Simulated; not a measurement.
# What other settings do to the phonons of BN (model cell, started as rocksalt type), part 2 of 2

Which inputs matter for the phonons of BN (model cell, started as rocksalt type), and which break the run?

DFT PBEsol, scalar-relativistic, plane waves, PAW; PAW set soft_1.

So far, highest frequency on the path or at a solved wavevector (cm⁻¹): step 3 (phonons on a q mesh) 1093.

The structure was built from a prototype and need not be the compound's stable phase.

**5. Test: Gaussian smearing 0.3 eV**

The change under test: Gaussian smearing 0.3 eV. Smearing changes how the states near the Fermi level or the gap screen a displacement. Against the base run the input also has a 2×2×2 q mesh and no typed dielectric and Born tensors.

This step: DFT PBEsol, scalar-relativistic, plane waves, PAW; PAW set soft_1.

Input file input.yaml:

```yaml
crystal:
  lattice:
    - [0.0, 1.7411762025, 1.7411762025]
    - [1.7411762025, 0.0, 1.7411762025]
    - [1.7411762025, 1.7411762025, 0.0]
  atoms:
    - { symbol: B, position: [0.0, 0.0, 0.0] }
    - { symbol: "N", position: [0.5, 0.5, 0.5] }
kpoints:
  mp_grid: { grid: [12, 12, 12] }
hamiltonian:
  xc: pbesol
  pseudopotentials: { kind: paw, paw: { folder: soft_1 }, xc_functional: pbe }
scf:
  occupations: { method: gaussian, width: 0.3 }
output:
  eigenvalues: true
phonons:
  method: dfpt
  qmesh: [2, 2, 2]
  temperatures: { t_max: 1000, t_step: 50 }
  qpath:
    path:
      - [[0.0, 0.0, 0.0], [0.5, 0.0, 0.5], [0.625, 0.25, 0.625]]
      - [[0.375, 0.375, 0.75], [0.0, 0.0, 0.0], [0.5, 0.5, 0.5], [0.5, 0.25, 0.75], [0.5, 0.0, 0.5]]
    npoints: 10
```

On the command line:

```sh
$ dft run input.yaml --threads 4 --pin off --max-ram 10240MiB --backend cpu --events-out ev --progress --plain --runs-dir out
```

Numbers of over 12 decimals in the logs are rounded to 6 here.

Log:

```text
[...]
Crystal: 2 atoms, lattice volume = 10.557 Å³
Basis set: ecut = 420 eV, 181 PW (Γ), exchange–correlation on 36×36×36 points (8 copies of the dense FFT grid, shifted against one another)
Bands: 8, of which v1, the nominal top of the filled ones, is band 4 counted from 1 (3 counted from 0)
Symmetry: 48 space group operations
k-points: 72 of 1728
[...]
SCF iter   1: F=—  HF=-530.916069 eV  |F-HF|=—  |Δ(HF+E_count)|=         —  Δρ=1.31e-1  dr2=1.53e0  ethr=3.10e-3  ⟨swp⟩=4.6  Hψ=3420  notcnv=0
[...]
SCF iter   8: F=-530.473182 eV  HF=-530.473182 eV  |F-HF|=0.00e0  |Δ(HF+E_count)|=  3.75e-12  Δρ=5.70e-9  dr2=1.31e-15  ethr=1.00e-12  ⟨swp⟩=4.7  Hψ=1850  notcnv=0
SCF 1 converged in 8 iterations: F = -530.473182 eV  dr2 = 1.31e-15
[...]
iter 1 solved again at ethr=4.02e-8 eV; its pass at ethr=3.10e-3 eV (dr2=3.21e-6 eV) is discarded
SCF iter   1: F=—  HF=-530.473181 eV  |F-HF|=—  |Δ(HF+E_count)|=         —  Δρ=5.98e-7  dr2=2.52e-11  ethr=4.02e-8  ⟨swp⟩=2.8  Hψ=4976  notcnv=0
eigensolver tolerance schedule: the retry pair's looser diagonalisation over-reported the residual by 127551.06 of it (diagonalisation noise at an unbounded share of the residual, at the tolerance the schedule requests for it); recorded, not acted on — ethr = c·dr2/N_el stays at c = 1.0e-1
[...]
SCF iter   2: F=—  HF=-530.473182 eV  |F-HF|=—  |Δ(HF+E_count)|=   9.23e-7  Δρ=3.46e-7  dr2=8.22e-12  ethr=1.00e-12  ⟨swp⟩=2.9  Hψ=990  notcnv=0
[...]
SCF iter   7: F=-530.473182 eV  HF=-530.473182 eV  |F-HF|=2.27e-13  |Δ(HF+E_count)|=  1.14e-13  Δρ=2.26e-8  dr2=3.58e-14  ethr=1.00e-12  ⟨swp⟩=1.0  Hψ=1440  notcnv=0
SCF 2 converged in 7 iterations: F = -530.473182 eV  dr2 = 3.58e-14
k-points: 163 of 1728 (irreducible under 8 space group operations, time reversal used)
[...]
SCF iter   3: F=-530.473181 eV  HF=-530.473181 eV  |F-HF|=2.27e-13  |Δ(HF+E_count)|=  5.57e-12  Δρ=1.35e-7  dr2=1.09e-12  ethr=1.00e-12  ⟨swp⟩=1.0  Hψ=3260  notcnv=0
SCF 3 converged in 3 iterations: F = -530.473181 eV  dr2 = 1.09e-12
[...]
SCF converged after 8 iterations
Free energy (F): -530.473182 eV
[...]
Internal energy: -530.473169 eV  (E = F + TS)
E sigma→0 (E₀):  -530.473175 eV
Entropy (-TS):   -0.000013 eV (-0.006 meV/atom)
Fermi energy:    15.436325 eV
[...]
--- Band table (eV; the first three rows and the last of 72) ---
[...]
ASR residual: 1.570e-6 → 0.000e0 eV/Å²; symmetrization residual: 3.128e-7 eV/Å²
  ASR residual per site (eV/Å²): 1.57e-6 2.68e-7
  Γ frequencies (cm⁻¹): -685.63 -685.63 -685.63 0.00 0.00 0.00
  Unit cell's response to a homogeneous field, on a k mesh of 12×12×12: 1 representative field direction (Σ response iterations 6)
  ε∞ (high-frequency dielectric tensor):
        8.548598    -0.000000     0.000000
        0.000000     8.548598    -0.000000
        0.000000    -0.000000     8.548598
  ε⁰ (static dielectric tensor): not given — the deck does not say what the cell's rigid motions are, and on a molecule in a box or a wire the rigid rotations would enter the sum over the modes at Γ. For a crystal or a slab, whose only rigid motions are the translations, set phonons.rigid_motions: translations.
  Born effective charges Z* (e; rows j = field, columns β = displacement):
    site 0:
         3.84198    0.00000   -0.00000
        -0.00000    3.84198    0.00000
        -0.00000    0.00000    3.84198
    site 1:
        -3.84198   -0.00000    0.00000
         0.00000   -3.84198   -0.00000
         0.00000   -0.00000   -3.84198
  Z* charge neutrality: 4.986e-6 e pre-enforcement
  k-mesh period / interband length: 29.5 Å / 1.85 Å = 16.01 at k = (0.0000, 0.0000, -0.5000), direct gap 5.864 eV — 14 or more, which is no proof of convergence
  optical modes at Γ without the LO–TO term, one row a degenerate level:
      ω (cm⁻¹)  modes    IR ((D/Å)²/amu)
       -685.63      3           167.4449
  optical modes at Γ + LO–TO along q̂ = [1.0000, 0.0000, 0.0000]:
      ω (cm⁻¹)  modes    IR ((D/Å)²/amu)
       -685.63      2           111.6299
        921.38      1            55.8150
  optical modes at Γ + LO–TO along q̂ = [0.0000, 1.0000, 0.0000]:
      ω (cm⁻¹)  modes    IR ((D/Å)²/amu)
       -685.63      2           111.6299
        921.38      1            55.8150
  optical modes at Γ + LO–TO along q̂ = [0.0000, 0.0000, 1.0000]:
      ω (cm⁻¹)  modes    IR ((D/Å)²/amu)
       -685.63      2           111.6299
        921.38      1            55.8150
--- Phonons (arbitrary-q DFPT): 3 irreducible q on the 2×2×2 mesh ---
[...]
interpolated dispersion: 63 rows × 6 modes
[...]
```

Run time: 8.8 s. Hardware: 4 threads of Intel Xeon Platinum 8375C at 2.90GHz (Ice Lake), shared host; peak memory 0.49 GiB; 29 s of CPU time.

Numbers from this step:

```yaml
sum_rule_residual_before_enforcement: 1.57e-6 eV/Å²
miss_of_the_charge_sum_rule: 4.99e-6 e
mean_high_frequency_dielectric_constant: 8.549
largest_born_charge_third_of_the_trace: 3.842 e
top_of_the_zone_centre_spectrum_with_the_field: 921.4 cm⁻¹
highest_frequency_at_a_solved_wavevector_no_lo_to_term_at_gamma: 1093 cm⁻¹
```

Frequencies (cm⁻¹) solved at each irreducible wavevector; negative means imaginary. Frequencies by wavevector, by row:

| q in reciprocal lattice units | star | mode 1 | mode 2 | mode 3 | mode 4 | mode 5 | mode 6 |
| --- | --- | --- | --- | --- | --- | --- | --- |
| 0 0 0 | 1 | -685.6 | -685.6 | -685.6 | 0 | 0 | 0 |
| 0 0 -0.5 | 4 | -275.4 | -275.4 | 120.7 | 120.7 | 900.5 | 1093 |
| 0 -0.5 -0.5 | 3 | -470 | -470 | 68.5 | 482.2 | 482.2 | 859.9 |

Without the LO-TO term. Patterns of degenerate modes are one choice out of their space. The modes at Γ (shares of kinetic energy by element, %) (negative means imaginary):

| mode | frequency (cm⁻¹) | symmetry | B % | N % |
| --- | --- | --- | --- | --- |
| 1 | -685.6 | T1u | 56 | 44 |
| 2 | -685.6 | T1u | 56 | 44 |
| 3 | -685.6 | T1u | 56 | 44 |
| 4 | 0.0 | acoustic | 44 | 56 |
| 5 | 0.0 | acoustic | 44 | 56 |
| 6 | 0.0 | acoustic | 44 | 56 |

With Gaussian smearing 0.3 eV the modes at Γ move by less than 0.1 cm⁻¹.

**6. Test: a typed displacement of 0.08 Å**

The change under test: a typed displacement of 0.08 Å. A short step drowns in force noise and a long one picks up anharmonic terms. Against the base run the input also has finite displacements, to which this key belongs, in place of linear response, in a 2×2×2 supercell and no typed dielectric and Born tensors.

Changes to input.yaml since step 5:

```diff
@@ -14,3 +14,3 @@
 scf:
-  occupations: { method: gaussian, width: 0.3 }
+  occupations: { method: fixed }
 output:
@@ -18,4 +18,4 @@
 phonons:
-  method: dfpt
-  qmesh: [2, 2, 2]
+  method: fd
+  supercell: [2, 2, 2]
   temperatures: { t_max: 1000, t_step: 50 }
@@ -26 +26,2 @@
     npoints: 10
+  amplitude: 0.08
```

Log:

```text
[...]
Crystal: 16 atoms, lattice volume = 84.459 Å³
Basis set: ecut = 420 eV, 1639 PW (Γ), exchange–correlation on 72×72×72 points (8 copies of the dense FFT grid, shifted against one another)
Bands: 48, of which v1, the nominal top of the filled ones, is band 32 counted from 1 (31 counted from 0)
Symmetry: 384 space group operations
k-points: 16 of 216
[...]
SCF iter   1: F=—  HF=-4243.785444 eV  |F-HF|=—  |Δ(HF+E_count)|=         —  Δρ=9.09e-7  dr2=3.26e-10  ethr=1.56e-11  ⟨swp⟩=3.0  Hψ=1918  notcnv=0
[...]
SCF iter   2: F=-4243.785444 eV  HF=-4243.785444 eV  |F-HF|=6.37e-12  |Δ(HF+E_count)|=  9.91e-11  Δρ=2.96e-7  dr2=2.05e-11  ethr=1.00e-12  ⟨swp⟩=3.0  Hψ=1856  notcnv=0
SCF 1 converged in 2 iterations: F = -4243.785444 eV  dr2 = 2.05e-11
[...]
Crystal: 2 atoms, lattice volume = 10.557 Å³
Basis set: ecut = 420 eV, 181 PW (Γ), exchange–correlation on 36×36×36 points (8 copies of the dense FFT grid, shifted against one another)
Bands: 8, of which v1, the nominal top of the filled ones, is band 4 counted from 1 (3 counted from 0)
Symmetry: 48 space group operations
k-points: 163 of 1728 (irreducible under 8 space group operations, time reversal used)
[...]
SCF iter   3: F=-530.473181 eV  HF=-530.473181 eV  |F-HF|=2.16e-12  |Δ(HF+E_count)|=  1.93e-12  Δρ=2.89e-7  dr2=4.86e-12  ethr=1.00e-12  ⟨swp⟩=1.0  Hψ=3260  notcnv=0
SCF 2 converged in 3 iterations: F = -530.473181 eV  dr2 = 4.86e-12
[...]
Symmetry: 8 space group operations
k-points: 30 of 216 (time reversal used)
[...]
SCF iter   8: F=-4243.762961 eV  HF=-4243.762961 eV  |F-HF|=2.73e-12  |Δ(HF+E_count)|=  3.95e-10  Δρ=2.16e-7  dr2=1.77e-11  ethr=1.00e-12  ⟨swp⟩=3.0  Hψ=5431  notcnv=0
SCF 3 converged in 8 iterations: F = -4243.762961 eV  dr2 = 1.77e-11
[...]
SCF iter   8: F=-4243.754383 eV  HF=-4243.754383 eV  |F-HF|=7.28e-12  |Δ(HF+E_count)|=   1.24e-9  Δρ=3.06e-7  dr2=3.65e-11  ethr=1.00e-12  ⟨swp⟩=3.0  Hψ=5441  notcnv=0
SCF 4 converged in 8 iterations: F = -4243.754383 eV  dr2 = 3.65e-11
the harmonic batch is solved at displacements of 0.04 Å and a dr2 threshold of 1.0e-9 eV too, to whose constants those of the typed 0.08 Å and 1.0e-9 eV are held (scf.occupations.method, Limitations)
SCF iter   1: F=—  HF=-4243.785444 eV  |F-HF|=—  |Δ(HF+E_count)|=         —  Δρ=9.09e-7  dr2=3.26e-10  ethr=1.56e-11  ⟨swp⟩=3.0  Hψ=1918  notcnv=0
SCF iter   2: F=-4243.785444 eV  HF=-4243.785444 eV  |F-HF|=6.37e-12  |Δ(HF+E_count)|=  9.91e-11  Δρ=2.96e-7  dr2=2.05e-11  ethr=1.00e-12  ⟨swp⟩=3.0  Hψ=1856  notcnv=0
SCF 5 converged in 2 iterations: F = -4243.785444 eV  dr2 = 2.05e-11
[...]
SCF iter   8: F=-4243.779983 eV  HF=-4243.779983 eV  |F-HF|=9.09e-13  |Δ(HF+E_count)|=  1.82e-11  Δρ=1.38e-7  dr2=8.93e-12  ethr=1.00e-12  ⟨swp⟩=4.0  Hψ=4079  notcnv=0
SCF 6 converged in 8 iterations: F = -4243.779983 eV  dr2 = 8.93e-12
[...]
SCF iter   8: F=-4243.777916 eV  HF=-4243.777916 eV  |F-HF|=9.09e-13  |Δ(HF+E_count)|=  1.52e-10  Δρ=1.46e-7  dr2=8.45e-12  ethr=1.00e-12  ⟨swp⟩=4.3  Hψ=4274  notcnv=0
SCF 7 converged in 8 iterations: F = -4243.777916 eV  dr2 = 8.45e-12
WARN: the harmonic batch is taken at displacements of 0.04 Å and a dr2 threshold of 1.0e-9 eV from here on, in place of the typed 0.08 Å and 1.0e-9 eV, a step that its levels, its solves or its constants may not bear out (scf.occupations.method, Limitations); of what is allowed (1 % of a squared frequency or a pattern's product, and what the solves leave) the two part by 156.80
[...]
SCF iter   1: F=—  HF=-4243.785444 eV  |F-HF|=—  |Δ(HF+E_count)|=         —  Δρ=9.09e-7  dr2=3.26e-10  ethr=1.56e-11  ⟨swp⟩=3.0  Hψ=1918  notcnv=0
[...]
SCF 8 converged in 2 iterations: F = -4243.785444 eV  dr2 = 2.05e-11
[...]
SCF 9 converged in 8 iterations: F = -4243.784089 eV  dr2 = 7.49e-12
[...]
SCF 10 converged in 7 iterations: F = -4243.783577 eV  dr2 = 6.54e-11
the harmonic batch is taken at displacements of 0.02 Å and a dr2 threshold of 1.0e-9 eV from here on, in place of 0.04 Å and 1.0e-9 eV, a step that its levels, its solves or its constants may not bear out (scf.occupations.method, Limitations); of what is allowed (1 % of a squared frequency or a pattern's product, and what the solves leave) the two part by 55.01
[...]
SCF 11 converged in 2 iterations: F = -4243.785444 eV  dr2 = 2.05e-11
[...]
SCF iter   7: F=-4243.785106 eV  HF=-4243.785106 eV  |F-HF|=1.91e-11  |Δ(HF+E_count)|=  1.73e-11  Δρ=2.03e-7  dr2=2.65e-11  ethr=1.00e-12  ⟨swp⟩=4.0  Hψ=4087  notcnv=0
SCF 12 converged in 7 iterations: F = -4243.785106 eV  dr2 = 2.65e-11
[...]
SCF iter   7: F=-4243.784978 eV  HF=-4243.784978 eV  |F-HF|=7.28e-12  |Δ(HF+E_count)|=  2.36e-11  Δρ=1.45e-7  dr2=1.21e-11  ethr=1.00e-12  ⟨swp⟩=4.0  Hψ=3847  notcnv=0
SCF 13 converged in 7 iterations: F = -4243.784978 eV  dr2 = 1.21e-11
[...]
SCF iter   1: F=—  HF=-4243.785444 eV  |F-HF|=—  |Δ(HF+E_count)|=         —  Δρ=4.13e-8  dr2=7.94e-13  ethr=3.91e-12  ⟨swp⟩=3.0  Hψ=1915  notcnv=0
SCF iter   2: F=-4243.785444 eV  HF=-4243.785444 eV  |F-HF|=9.09e-13  |Δ(HF+E_count)|=  9.09e-13  Δρ=1.23e-8  dr2=5.45e-14  ethr=1.00e-12  ⟨swp⟩=2.0  Hψ=1344  notcnv=0
SCF 14 converged in 2 iterations: F = -4243.785444 eV  dr2 = 5.45e-14
[...]
SCF iter   6: F=-4243.785360 eV  HF=-4243.785360 eV  |F-HF|=1.73e-11  |Δ(HF+E_count)|=  4.42e-10  Δρ=1.92e-7  dr2=2.71e-11  ethr=1.00e-12  ⟨swp⟩=2.9  Hψ=5189  notcnv=0
SCF 15 converged in 6 iterations: F = -4243.785360 eV  dr2 = 2.71e-11
[...]
SCF iter   6: F=-4243.785328 eV  HF=-4243.785328 eV  |F-HF|=2.73e-12  |Δ(HF+E_count)|=  4.06e-10  Δρ=3.53e-7  dr2=4.54e-11  ethr=1.00e-12  ⟨swp⟩=2.9  Hψ=5069  notcnv=0
SCF 16 converged in 6 iterations: F = -4243.785328 eV  dr2 = 4.54e-11
[...]
SCF iter   1: F=—  HF=-4243.785444 eV  |F-HF|=—  |Δ(HF+E_count)|=         —  Δρ=4.13e-8  dr2=7.97e-13  ethr=1.00e-12  ⟨swp⟩=3.0  Hψ=1915  notcnv=0
SCF iter   2: F=-4243.785444 eV  HF=-4243.785444 eV  |F-HF|=0.00e0  |Δ(HF+E_count)|=  9.09e-13  Δρ=1.22e-8  dr2=5.28e-14  ethr=1.00e-12  ⟨swp⟩=3.0  Hψ=1525  notcnv=0
SCF 17 converged in 2 iterations: F = -4243.785444 eV  dr2 = 5.28e-14
[...]
SCF iter   6: F=-4243.785423 eV  HF=-4243.785423 eV  |F-HF|=2.73e-12  |Δ(HF+E_count)|=  1.74e-10  Δρ=9.45e-8  dr2=7.65e-12  ethr=1.00e-12  ⟨swp⟩=4.0  Hψ=4423  notcnv=0
SCF 18 converged in 6 iterations: F = -4243.785423 eV  dr2 = 7.65e-12
[...]
SCF iter   6: F=-4243.785415 eV  HF=-4243.785415 eV  |F-HF|=0.00e0  |Δ(HF+E_count)|=  9.46e-11  Δρ=1.74e-7  dr2=1.08e-11  ethr=1.00e-12  ⟨swp⟩=4.0  Hψ=4338  notcnv=0
SCF 19 converged in 6 iterations: F = -4243.785415 eV  dr2 = 1.08e-11
[...]
SCF converged after 2 iterations
Free energy (F): -4243.785444 eV
[...]
Internal energy: -4243.785444 eV  (E = F + TS)
E sigma→0 (E₀):  -4243.785444 eV
Fermi energy:    14.751727 eV
[...]
--- Band table (eV; the first three rows and the last of 16) ---
  k-point 0: bands = [... 28 lower, 14.0432, 14.0432, 14.0432, 14.0432, 16.0337, 16.0337, 16.0337, 19.9076, ... 12 higher]
  k-point 1: bands = [... 28 lower, 13.7961, 13.7961, 13.9826, 13.9826, 16.5069, 16.5069, 16.5069, 19.7763, ... 12 higher]
  k-point 2: bands = [... 28 lower, 13.7698, 13.7698, 13.8637, 13.8637, 17.4200, 17.4200, 17.4200, 19.1739, ... 12 higher]
  k-point 15: bands = [... 28 lower, 12.4483, 12.4483, 13.5874, 13.5874, 19.0154, 19.0154, 20.0973, 20.0973, ... 12 higher]
--- Phonons: 2 displaced members + reference (amplitude 0.0025 Å, Σ member SCF iterations 12) ---
  symmetry images taken by strict's conditions (phonons.symmetry_images: auto; settled by no image being taken that strict refuses)
  ASR residual: 4.250e-4 → 0.000e0 eV/Å²; symmetrization residual: 1.178e-4 eV/Å²
  largest component of a force at the reference: 1.3e-27 eV/Å
  ASR residual per site (eV/Å²): 4.25e-4 2.18e-4
  Γ frequencies (cm⁻¹): -685.59 -685.59 -685.59 0.00 0.00 0.00
[...]
ε∞ (high-frequency dielectric tensor):
        8.548599    -0.000000     0.000000
        0.000000     8.548599    -0.000000
       -0.000000     0.000000     8.548599
[...]
Born effective charges Z* (e; rows j = field, columns β = displacement):
    site 0:
         3.84198    0.00000   -0.00000
        -0.00000    3.84198    0.00000
        -0.00000    0.00000    3.84198
    site 1:
        -3.84198   -0.00000    0.00000
         0.00000   -3.84198   -0.00000
         0.00000   -0.00000   -3.84198
  Z* charge neutrality: 5.157e-6 e pre-enforcement
[...]
optical modes at Γ without the LO–TO term, one row a degenerate level:
      ω (cm⁻¹)  modes    IR ((D/Å)²/amu)
       -685.59      3           167.4449
  optical modes at Γ + LO–TO along q̂ = [1.0000, 0.0000, 0.0000]:
      ω (cm⁻¹)  modes    IR ((D/Å)²/amu)
       -685.59      2           111.6300
        921.41      1            55.8150
  optical modes at Γ + LO–TO along q̂ = [0.0000, 1.0000, 0.0000]:
      ω (cm⁻¹)  modes    IR ((D/Å)²/amu)
       -685.59      2           111.6300
        921.41      1            55.8150
  optical modes at Γ + LO–TO along q̂ = [0.0000, 0.0000, 1.0000]:
      ω (cm⁻¹)  modes    IR ((D/Å)²/amu)
       -685.59      2           111.6300
        921.41      1            55.8150
[...]
```

Run time: 38 s. Hardware: 4 threads; peak memory 0.56 GiB.

Numbers from this step:

- atoms in the supercell: 16
- sum-rule residual before enforcement: 4.25e-4 eV/Å²
- miss of the charge sum rule: 5.16e-6 e

Without the LO-TO term. Patterns of degenerate modes are one choice out of their space. The modes at Γ (shares of kinetic energy by element, %) (negative means imaginary):

| mode | frequency (cm⁻¹) | symmetry | B % | N % |
| --- | --- | --- | --- | --- |
| 1 | -685.6 | T1u | 56 | 44 |
| 2 | -685.6 | T1u | 56 | 44 |
| 3 | -685.6 | T1u | 56 | 44 |
| 4 | 0.0 | acoustic | 44 | 56 |
| 5 | 0.0 | acoustic | 44 | 56 |
| 6 | 0.0 | acoustic | 44 | 56 |

With finite displacements and a typed displacement of 0.08 Å in place of linear response, the modes at Γ move by less than 0.1 cm⁻¹. The program judged the typed step too long and went on with 0.0025 Å, as its log says.

**7. Outcome**

| Quantity | Value |
| --- | --- |
| highest optical mode at the zone centre (no LO-TO term), base | -686 cm⁻¹ |
| lowest optical zone-centre mode, base | -686 cm⁻¹ |
| highest optical mode at the zone centre (no LO-TO term), Gaussian smearing 0.3 eV | -686 cm⁻¹ |
| lowest optical zone-centre mode, Gaussian smearing 0.3 eV | -686 cm⁻¹ |
| highest optical mode at the zone centre (no LO-TO term), a typed displacement of 0.08 Å | -686 cm⁻¹ |
| lowest optical zone-centre mode, a typed displacement of 0.08 Å | -686 cm⁻¹ |

In words: With Raman on, field off the run was refused at the start: Raman tensors without the field response. With Gaussian smearing 0.3 eV the modes at Γ move by less than 0.1 cm⁻¹. With finite displacements and a typed displacement of 0.08 Å in place of linear response, the modes at Γ move by less than 0.1 cm⁻¹. The program judged the typed step too long and went on with 0.0025 Å, as its log says. The base run itself has imaginary modes: it ran to its end, but the structure is not a minimum. The PAW files were made for PBE and serve the other functionals too. The starting cell was built on a prototype and not taken from a measurement, so the phase need not exist. These are harmonic frequencies at zero temperature: anharmonic shifts, linewidths and thermal expansion are left out.

[Logs are printed without paths, hosts, clocks, repeated set-up lines and the standing remarks that a program may print on its own settings, such as how far it seeks lower states.]

[Hosts, paths, dates, database ids (printed as entryN), source tags and the programs' standing remarks are cut or masked in the printed files.]
